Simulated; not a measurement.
Records of electronic-structure calculations.

```xyz
4
Lattice="3.264 0.000 0.000 0.000 3.264 0.000 0.000 0.000 3.264" Properties=species:S:1:pos:R:3 pbc="T T T" subject="ScB3 (built on the sites of a database entry of ScGa3): phonons and vibrational spectra" method="DFT LDA, scalar-relativistic, plane waves, norm-conserving pseudopotentials" program="unnamed code" settings_of_one_run="cutoff 1061.24 eV, 12×12×12 k-mesh, 4×4×4 q-mesh, Methfessel-Paxton occupations, smearing width 0.15 eV" cost="2 runs, 22 min in all on 4 threads of Arm Neoverse V1, shared host (the runs of this entry)" notes="The structure was built from a prototype and need not be the compound’s stable phase. The program’s warnings: vibrations at or below zero. With no gap, or one that is small against the smearing, the frequencies hang on the k mesh and the smearing, most of all near Kohn anomalies. The starting cell was built on a prototype and not taken from a measurement, so the phase need not exist. These are harmonic frequencies at zero temperature: anharmonic shifts, linewidths and thermal expansion are left out." space_group_within_0p01_a="Pm-3m" volume_per_atom="8.69 Å³" electronic_character="no gap on this mesh" highest_optical_mode_at_the_zone_centre_no_lo_to_term="644 cm⁻¹" lowest_optical_zone_centre_mode="-404 cm⁻¹" lowest_mode_on_the_q_mesh_acoustic_modes_at_gamma_apart="-529 cm⁻¹" highest_frequency_on_the_path_or_at_a_solved_wavevector="645 cm⁻¹" imaginary_modes_on_the_4x4x4_q_mesh="yes"
Sc    0.000    0.000    0.000
B     0.000    1.632    1.632
B     1.632    0.000    1.632
B     1.632    1.632    0.000
```

[Logs are printed without paths, hosts, clocks, repeated set-up lines and the standing remarks that a program may print on its own settings, such as how far it seeks lower states.]

[Hosts, paths, dates, database ids (printed as entryN), source tags and the programs' standing remarks are cut or masked in the printed files.]
